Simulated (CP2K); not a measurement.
# Inner-shell spectrum of trifluorotoluene

Where do the core excitations of trifluorotoluene lie (F K edge), and which settings decide that?

Calculated with CP2K 2026.2; linear-response TDDFT with core-valence separation, all-electron GAPW.

### 1. The structure

Bond lengths: F1–C2 1.362 Å, C2–F3 1.363 Å, C2–F4 1.363 Å, C2–C5 1.508 Å, C5–C6 1.404 Å, C6–C7 1.396 Å, C7–C8 1.394 Å, C8–C9 1.394 Å, C5–C10 1.404 Å, C9–C10 1.396 Å, C6–H11 1.089 Å, C7–H12 1.087 Å, C8–H13 1.087 Å, C9–H14 1.087 Å. Angles: F1–C2–F3 105.9°, F1–C2–F4 105.9°, F1–C2–C5 112.4°, F3–C2–F4 105.7°, F3–C2–C5 113.2°, F4–C2–C5 113.2°, C2–C5–C6 120.6°, C2–C5–C10 120.6°, C6–C5–C10 118.9°, C5–C6–C7 120.5°, C5–C6–H11 120.2°, C7–C6–H11 119.3°, C6–C7–C8 120.0°, C6–C7–H12 120.0°.

### 2. Relaxing the start structure

The start structure is a rough guess, built from the bonding pattern.

Input file run.inp:

```
&GLOBAL
  PROJECT mol
  RUN_TYPE GEO_OPT
  PRINT_LEVEL LOW
  PREFERRED_DIAG_LIBRARY SCALAPACK
&END GLOBAL
&MOTION
  &GEO_OPT
    OPTIMIZER BFGS
    MAX_ITER 60
    MAX_FORCE 6.0E-4
    MAX_DR 6.0E-3
    RMS_DR 3.0E-3
  &END GEO_OPT
&END MOTION
&FORCE_EVAL
  &DFT
    BASIS_SET_FILE_NAME BASIS_MOLOPT_UZH
    POTENTIAL_FILE_NAME POTENTIAL_UZH
    CHARGE 0
    &MGRID
      CUTOFF 320
      REL_CUTOFF 40
    &END MGRID
    &SCF
      EPS_SCF 1.0E-6
      MAX_SCF 60
    &END SCF
    &XC
      &XC_FUNCTIONAL PBE
      &END XC_FUNCTIONAL
    &END XC
  &END DFT
  &SUBSYS
    &CELL
      ABC 13 13 13
      PERIODIC XYZ
    &END CELL
    &TOPOLOGY
      &CENTER_COORDINATES
      &END CENTER_COORDINATES
    &END TOPOLOGY
    &COORD
      F     2.719300    0.361300   -1.181000
      C     2.200700    0.036900    0.035700
      F     2.714600    0.943300    0.914200
      F     2.758600   -1.160300    0.372000
      C     0.692700    0.007300    0.027900
      C     0.003600   -1.172200   -0.295600
      C    -1.391800   -1.192900   -0.323100
      C    -2.112300   -0.035300   -0.034600
      C    -1.440700    1.144900    0.279400
      C    -0.045300    1.168300    0.307600
      H     0.554600   -2.082900   -0.526500
      H    -1.917400   -2.111900   -0.571200
      H    -3.199200   -0.052300   -0.056800
      H    -2.004500    2.047900    0.500900
      H     0.467100    2.097900    0.551100
    &END COORD
    &KIND F
      BASIS_SET TZV2P-MOLOPT-PBE-GTH-q7
      POTENTIAL GTH-PBE-q7
    &END KIND
    &KIND C
      BASIS_SET TZV2P-MOLOPT-PBE-GTH-q4
      POTENTIAL GTH-PBE-q4
    &END KIND
    &KIND H
      BASIS_SET TZV2P-MOLOPT-PBE-GTH-q1
      POTENTIAL GTH-PBE-q1
    &END KIND
  &END SUBSYS
&END FORCE_EVAL
```

Command:

```
OMP_NUM_THREADS=2 cp2k.psmp -i run.inp -o run.out
```

Numbers of over 12 decimals in the logs are rounded to 6 here.

What it wrote:

```text
 [... set-up and first SCF ...]
    15 DIIS/Diag.  0.11E-05    2.2     0.00000037      -115.5250354152 -1.12E-11
  *** SCF run converged in    15 steps ***
  Electronic density on regular grids:        -54.0000023682       -0.0000023682
  Core density on regular grids:               53.9999999971       -0.0000000029
  Total charge density on r-space grids:       -0.0000023711
  Total charge density g-space grids:          -0.0000023711
  Overlap energy of the core charge distribution:               2.97413e-06
[...]
Total charge density on r-space grids:        0.0000064432
  Total charge density g-space grids:           0.0000064432
  Overlap energy of the core charge distribution:               2.90182e-06
  Self energy of the core charge distribution:               -293.413371
  Core Hamiltonian energy:                                     85.879237
  Hartree energy:                                             119.920469
  Exchange-correlation energy:                                -27.913398
  Total energy:                                              -115.527060
 ENERGY| Total FORCE_EVAL ( QS ) energy [hartree]           -115.527060
```

Elapsed: 13 min, on 2 threads of Arm Neoverse N1, shared host; peak memory 1.2 GiB; 22 min of CPU time.

The optimisation converged. Bond lengths (Å): F1–C2 1.368, C2–F3 1.372, C2–F4 1.373, C2–C5 1.507, C5–C6 1.400, C5–C10 1.401, C6–C7 1.397, C7–C8 1.398, C8–C9 1.398, C9–C10 1.395, C–H 1.089.

### 3. F K edge, PBEh(45%), aug-cc-pVDZ

One atom of each bonding pattern is excited: F1 (bonded to C). In this conformer some atoms with the same bonds differ in their surroundings; their lines aren't computed.

Input file run.inp:

```
&GLOBAL
  PROJECT mol
  RUN_TYPE ENERGY
  PRINT_LEVEL LOW
  PREFERRED_DIAG_LIBRARY SCALAPACK
&END GLOBAL
&FORCE_EVAL
  &DFT
    BASIS_SET_FILE_NAME EMSL_BASIS_SETS
    POTENTIAL_FILE_NAME POTENTIAL
    AUTO_BASIS RI_XAS MEDIUM
    CHARGE 0
    &MGRID
      CUTOFF 300
      REL_CUTOFF 50
      NGRIDS 5
    &END MGRID
    &QS
      METHOD GAPW
    &END QS
    &POISSON
      PERIODIC NONE
      PSOLVER WAVELET
    &END POISSON
    &SCF
      SCF_GUESS ATOMIC
      EPS_SCF 1.0E-07
      MAX_SCF 60
    &END SCF
    &XC
      &XC_FUNCTIONAL
        &HYB_GGA_XC_PBEH
          _BETA 0.45
        &END HYB_GGA_XC_PBEH
      &END XC_FUNCTIONAL
      &HF
        FRACTION 0.45
        &MEMORY
          MAX_MEMORY 6000
        &END MEMORY
      &END HF
    &END XC
    &XAS_TDP
      &DONOR_STATES
        DEFINE_EXCITED BY_INDEX
        ATOM_LIST 1
        STATE_TYPES 1s
        N_SEARCH 10
        LOCALIZE
      &END DONOR_STATES
      TAMM_DANCOFF T
      N_EXCITED 30
      GRID F 150 200
      &KERNEL
        RI_REGION 3
        &XC_FUNCTIONAL
          &HYB_GGA_XC_PBEH
            _BETA 0.45
          &END HYB_GGA_XC_PBEH
        &END XC_FUNCTIONAL
        &EXACT_EXCHANGE
          FRACTION 0.45
        &END EXACT_EXCHANGE
      &END KERNEL
    &END XAS_TDP
    &LOCALIZE
    &END LOCALIZE
  &END DFT
  &SUBSYS
    &CELL
      ABC 14 14 14
      PERIODIC NONE
    &END CELL
    &TOPOLOGY
      &CENTER_COORDINATES
      &END CENTER_COORDINATES
    &END TOPOLOGY
    &COORD
      F     2.740054    0.355654   -1.148011
      C     2.187737    0.034580    0.061945
      F     2.650041    0.981606    0.940260
      F     2.737922   -1.176663    0.400528
      C     0.681923    0.000064    0.028400
      C     0.009766   -1.181939   -0.302800
      C    -1.386776   -1.193359   -0.342720
      C    -2.109978   -0.031057   -0.058225
      C    -1.433586    1.150222    0.260385
      C    -0.038967    1.169092    0.303864
      H     0.575156   -2.087785   -0.515958
      H    -1.910936   -2.115732   -0.591043
      H    -3.199410   -0.047561   -0.081315
      H    -1.993292    2.057927    0.483801
      H     0.490347    2.084948    0.560891
    &END COORD
    &KIND F
      BASIS_SET aug-cc-pVDZ
      POTENTIAL ALL
    &END KIND
    &KIND C
      BASIS_SET aug-cc-pVDZ
      POTENTIAL ALL
    &END KIND
    &KIND H
      BASIS_SET aug-cc-pVDZ
      POTENTIAL ALL
    &END KIND
  &END SUBSYS
&END FORCE_EVAL
```

What it wrote:

```text
[banner, memory and clock lines left out]
 [... set-up lines ...]
 [... banner ...]
 TOTAL NUMBERS AND MAXIMUM NUMBERS
  Total number of            - Atomic kinds:                                   3
                             - Atoms:                                         15
                             - Shell sets:                                   105
                             - Shells:                                       115
                             - Primitive Cartesian functions:                205
                             - Cartesian basis functions:                    295
                             - Spherical basis functions:                    275
  Maximum angular momentum of the orbital basis functions:                     2
 SCF PARAMETERS         Density guess:                                    ATOMIC
                        max_scf:                                              60
                        max_scf_history:                                       0
                        max_diis:                                              4
                        eps_scf:                                        1.00E-07
                        eps_scf_history:                                0.00E+00
                        eps_diis:                                       1.00E-01
                        eps_eigval:                                     1.00E-05
                        level_shift [a.u.]:                             0.000000
                        Mixing method:                           DIRECT_P_MIXING
                        No outer SCF
 Extrapolation method: initial_guess
 Number of electrons:                                                         74
 Number of occupied orbitals:                                                 37
 Number of molecular orbitals:                                                37
 Number of orbital functions:                                                275
 Number of independent orbital functions:                                    275
 SCF WAVEFUNCTION OPTIMIZATION
  Step     Update method      Time    Convergence         Total energy    Change
     1 P_Mix/Diag. 0.40E+00   67.0     4.88048778      -571.4904942044 -5.71E+02
     2 P_Mix/Diag. 0.40E+00    9.6     2.80089927      -570.0997005396  1.39E+00
     3 P_Mix/Diag. 0.40E+00    9.6     1.62394659      -569.4588639689  6.41E-01
     4 P_Mix/Diag. 0.40E+00    9.5     0.95192618      -569.1488014090  3.10E-01
     5 P_Mix/Diag. 0.40E+00    9.6     0.56051700      -568.9904163610  1.58E-01
     6 P_Mix/Diag. 0.40E+00    9.7     0.33170432      -568.9056487787  8.48E-02
     7 P_Mix/Diag. 0.40E+00    9.6     0.19800479      -568.8586100062  4.70E-02
     8 P_Mix/Diag. 0.40E+00    9.6     0.11824771      -568.8318166401  2.68E-02
     9 P_Mix/Diag. 0.40E+00    9.6     0.07062185      -568.8162787890  1.55E-02
    10 DIIS/Diag.  0.94E-03    9.6     0.05145230      -568.8071600570  9.12E-03
    11 DIIS/Diag.  0.20E-04    9.7     0.00028248      -568.7938005353  1.34E-02
    12 DIIS/Diag.  0.12E-04    9.6     0.00008565      -568.7938005381 -2.85E-09
    13 DIIS/Diag.  0.42E-05    9.6     0.00004914      -568.7938005390 -8.96E-10
    14 DIIS/Diag.  0.17E-05    9.5     0.00001276      -568.7938005391 -6.04E-11
    15 DIIS/Diag.  0.39E-06    9.5     0.00000291      -568.7938005391 -1.40E-11
    16 DIIS/Diag.  0.50E-06    9.5     0.00000090      -568.7938005391  1.14E-13
    17 DIIS/Diag.  0.47E-07    9.5     0.00000028      -568.7938005391 -1.02E-12
    18 DIIS/Diag.  0.47E-07    9.5     0.00000005      -568.7938005391  4.55E-13
  *** SCF run converged in    18 steps ***
  Electronic density on regular grids:        -51.7495389313       22.2504610687
  Core density on regular grids:               74.0000000000        0.0000000000
  Hard and soft densities (Lebedev):         -367.2114553573     -344.9609974140
  Total Rho_soft + Rho1_hard - Rho1_soft      -73.9999968746
  Total charge density (r-space):               0.0000031254
  Total Rho_soft + Rho0_soft (g-space):         0.0000027773
  Overlap energy of the core charge distribution:               1.15545e-05
  Self energy of the core charge distribution:               -524.531765
  Core Hamiltonian energy:                                    -63.407207
  Hartree energy:                                             145.741366
  Exchange-correlation energy:                                -14.676285
  Hartree-Fock Exchange energy:                               -30.686293
  GAPW| Exc from hard and soft atomic rho1:                   -25.263819
  GAPW| local Eh = 1 center integrals:                        -55.969809
  Total energy:                                              -568.793801
  !===========================================================================!
  !                              XAS TDP                                      !
  !    Starting TDDFPT driven X-rays absorption spectroscopy calculations     !
  !===========================================================================!
  # Create and initialize the XAS_TDP environment
 LOCALIZE| The spread relative to a set of orbitals is computed
 LOCALIZE| Orbitals to be localized: Those with index between          1 and       10
 LOCALIZE| Spread defined by the Berry phase operator
 LOCALIZE| Optimal unitary transformation generated by Jacobi algorithm
  XAS_TDP| Reference calculation: Restricted Closed-Shell Kohn-Sham
  XAS_TDP| Tamm-Dancoff Approximation (TDA): On
  XAS_TDP| Transition Dipole Representation: VELOCITY
  XAS_TDP| EPS_PGF_XAS: 1.0E-05 (= EPS_PGF_ORB)
  XAS_TDP| EPS_FILTER: 1.0E-10
  XAS_TDP| Radial Grid(s) Info: Kind,  na,  nr
                                   F, 150, 200
  XAS_TDP| RI Region's Radius:  3.00 Ang
  XAS_TDP| XC Kernel Functional(s) used for the kernel:
 [... set-up lines ...]
  XAS_TDP| Exact Exchange Kernel: Yes
  EXACT_EXCHANGE| Scale: 0.450
  EXACT_EXCHANGE| Potential : Coulomb
  EXACT_EXCHANGE| EPS_SCREENING: 1.0E-08
  XAS_TDP| Overlap matrix occupation:  1.00
  # Localizing core orbitals for better identification
    Spread Functional     sum_in -w_i ln(|z_in|^2)    sum_in w_i(1-|z_in|^2)
                          sum_in w_i(1-|z_in|^2)/n
    Initial Spread (Berry) :                 3.5634012883        3.5052250752
                                             0.3505225075
    Localization by iterative Jacobi rotation
    Localization  for spin   1 converged in      3 iterations
    Spread Functional     sum_in -w_i ln(|z_in|^2)    sum_in w_i(1-|z_in|^2)
                          sum_in w_i(1-|z_in|^2)/n
    Total Spread (Berry) :                   0.8143623194        0.8136760147
                                             0.0813676015
  # Diagonalize localized MOs wrt the KS matrix in the subspace of each excited
    atom for better donor state identification.
  # Assign the relevant subset of the   10  lowest energy MOs to excited atoms
                    Associated    Associated        Distance to   MO spread (Ang^2)
  Spin  MO index    atom index     atom kind    MO center (Ang)   -w_i ln(|z_ij|^2)
     1         3             1             F          7.382E-05           1.171E-02
  # Integrating the xc kernel on the atomic grids ...
      Excited atom, natoms in RI_REGION:
                 1                    5
  # Computing the RI 3-center Coulomb integrals ...
  # Computing the RI 3-center Exchange integrals for batch    1(/   1) of 1 atoms of kind: F
  # Start of calculations for donor state of type 1s for atom   1 of kind F
    The following localized MO(s) have been associated with the donor state(s)
    based on the overlap with the components of a minimal STO basis:
                                             Spin   MO index     overlap(sum)
                                                1          3          0.99779
    The next best overlap for spin 1 is 0.00000 for MO with index    1
    Mulliken population analysis retricted to the associated MO(s) yields:
                                                  Spin  MO index     charge
                                                     1         3      0.998
    Calculations done:
    First singlet XAS excitation energy (eV):                683.146881
  !===========================================================================!
  !     End of TDDFPT driven X-rays absorption spectroscopy calculations      !
  !===========================================================================!
 ENERGY| Total FORCE_EVAL ( QS ) energy [hartree]           -568.793801
```

Elapsed: 4 min, on 2 threads; peak memory 3.9 GiB.

275 basis functions. The leading line of an atom is its first one with 35 % of the strongest within 2.5 eV of its lowest line over the strength cut. The first lines with a strength over 0.0015, states within 0.01 eV together:

```
            atom  energy (eV)  states  strength, one atom
F1 (bonded to C)       683.15       1              0.0214
                       685.86       2              0.0120
                       685.99       1              0.0164
                       686.35       1              0.0032
                       686.52       1              0.0015
                       687.11       1              0.0032
                       688.38       1              0.0016
```

On this uncorrected scale the thresholds (GW2X ionisation energy less its shift, from the run below) lie at F1 686.6 eV; lines above them are discretised continuum.

Broadened with Gaussians of full width 0.5 eV, alike atoms added (oscillator strength per eV; rows of zeros left out):

```
E (eV)    sum
682.75  0.007
683.00  0.032
683.25  0.036
683.50  0.010
683.75  0.001
684.50  0.001
684.75  0.002
685.00  0.002
685.25  0.002
685.50  0.008
685.75  0.036
686.00  0.051
686.25  0.027
686.50  0.012
686.75  0.005
687.00  0.006
687.25  0.005
687.50  0.003
687.75  0.002
688.00  0.002
688.25  0.005
688.50  0.010
688.75  0.007
689.00  0.004
689.25  0.005
689.50  0.006
689.75  0.004
```

### 4. GW2X correction, F K edge

Changed: GW2X switched on. The orbitals of the earlier run with this functional and basis are copied in, so most of the SCF is skipped.

run.inp: that of step 3 with these lines changed.

```diff
@@ -25,3 +25,3 @@
     &SCF
-      SCF_GUESS ATOMIC
+      SCF_GUESS RESTART
       EPS_SCF 1.0E-07
@@ -64,2 +64,4 @@
       &END KERNEL
+      &GW2X
+      &END GW2X
     &END XAS_TDP
```

What it wrote:

```text
 [... SCF ...]
 Total energy:                                              -568.793801
 [...]
  # Start of calculations for donor state of type 1s for atom   1 of kind F
    The following localized MO(s) have been associated with the donor state(s)
    based on the overlap with the components of a minimal STO basis:
                                             Spin   MO index     overlap(sum)
                                                1          3          0.99779
    The next best overlap for spin 1 is 0.00000 for MO with index    1
    Mulliken population analysis retricted to the associated MO(s) yields:
                                                  Spin  MO index     charge
                                                     1         3      0.998
    - GW2X correction for donor MO with spin  1 and MO index    3:
                             iteration                convergence (eV)
                                     1                       19.429984
                                     2                        4.367018
                                     3                        0.082365
                                     4                        0.000025
      Final GW2X shift for this donor MO (eV):   6.413580
    Calculations done:
    First singlet XAS excitation energy (eV):                689.560459
    Ionization potentials for XPS (GW2X):                    693.056539
  !===========================================================================!
  !     End of TDDFPT driven X-rays absorption spectroscopy calculations      !
  !===========================================================================!
 ENERGY| Total FORCE_EVAL ( QS ) energy [hartree]           -566.359165
```

Elapsed: 86 s, on 2 threads; peak memory 4.2 GiB.

The closing ENERGY line (-566.359 Ha) differs from the SCF total energy (-568.794 Ha); it is printed after the GW2X step and isn't used here.

Against PBEh(45%) in aug-cc-pVDZ, the leading line moves by +6.41 eV, to 689.56 eV.

```
atom  GW2X shift (eV)  core ionisation energy (eV)  leading line (eV)  term value (eV)
  F1             6.41                       693.06             689.56             3.50
```

### 5. Another functional, F K edge

Changed: functional from PBEh(45%) to PBEh(60%).

run.inp: that of step 3 with these lines changed.

```diff
@@ -32,3 +32,3 @@
         &HYB_GGA_XC_PBEH
-          _BETA 0.45
+          _BETA 0.60
         &END HYB_GGA_XC_PBEH
@@ -36,3 +36,3 @@
       &HF
-        FRACTION 0.45
+        FRACTION 0.6
         &MEMORY
@@ -57,3 +57,3 @@
           &HYB_GGA_XC_PBEH
-            _BETA 0.45
+            _BETA 0.60
           &END HYB_GGA_XC_PBEH
@@ -61,3 +61,3 @@
         &EXACT_EXCHANGE
-          FRACTION 0.45
+          FRACTION 0.6
         &END EXACT_EXCHANGE
```

What it wrote:

```text
 [... SCF ...]
 Total energy:                                              -568.818492
 [...]
  # Start of calculations for donor state of type 1s for atom   1 of kind F
    The following localized MO(s) have been associated with the donor state(s)
    based on the overlap with the components of a minimal STO basis:
                                             Spin   MO index     overlap(sum)
                                                1          3          0.99802
    The next best overlap for spin 1 is 0.00000 for MO with index    1
    Mulliken population analysis retricted to the associated MO(s) yields:
                                                  Spin  MO index     charge
                                                     1         3      0.998
    Calculations done:
    First singlet XAS excitation energy (eV):                690.098555
  !===========================================================================!
  !     End of TDDFPT driven X-rays absorption spectroscopy calculations      !
  !===========================================================================!
 ENERGY| Total FORCE_EVAL ( QS ) energy [hartree]           -568.818492
```

The job ended after 4.3 min (2 threads; peak memory 4 GiB; 8 min of CPU time).

Against PBEh(45%) in aug-cc-pVDZ, the leading line moves by +6.95 eV, to 690.10 eV; the strength of F1's goes from 0.0214 to 0.0378. The next line of F1 over the strength cut lies 2.81 eV higher, against 2.71.

(Part 1 of 2 ends here.)

[Banner, clock and machine lines of the logs are left out without a mark of their own.]

[Logs are printed without paths, hosts, clocks, repeated set-up lines and the standing remarks that a program may print on its own settings, such as how far it seeks lower states.]

[Hosts, paths, dates, database ids (printed as entryN), source tags and the programs' standing remarks are cut or masked in the printed files.]
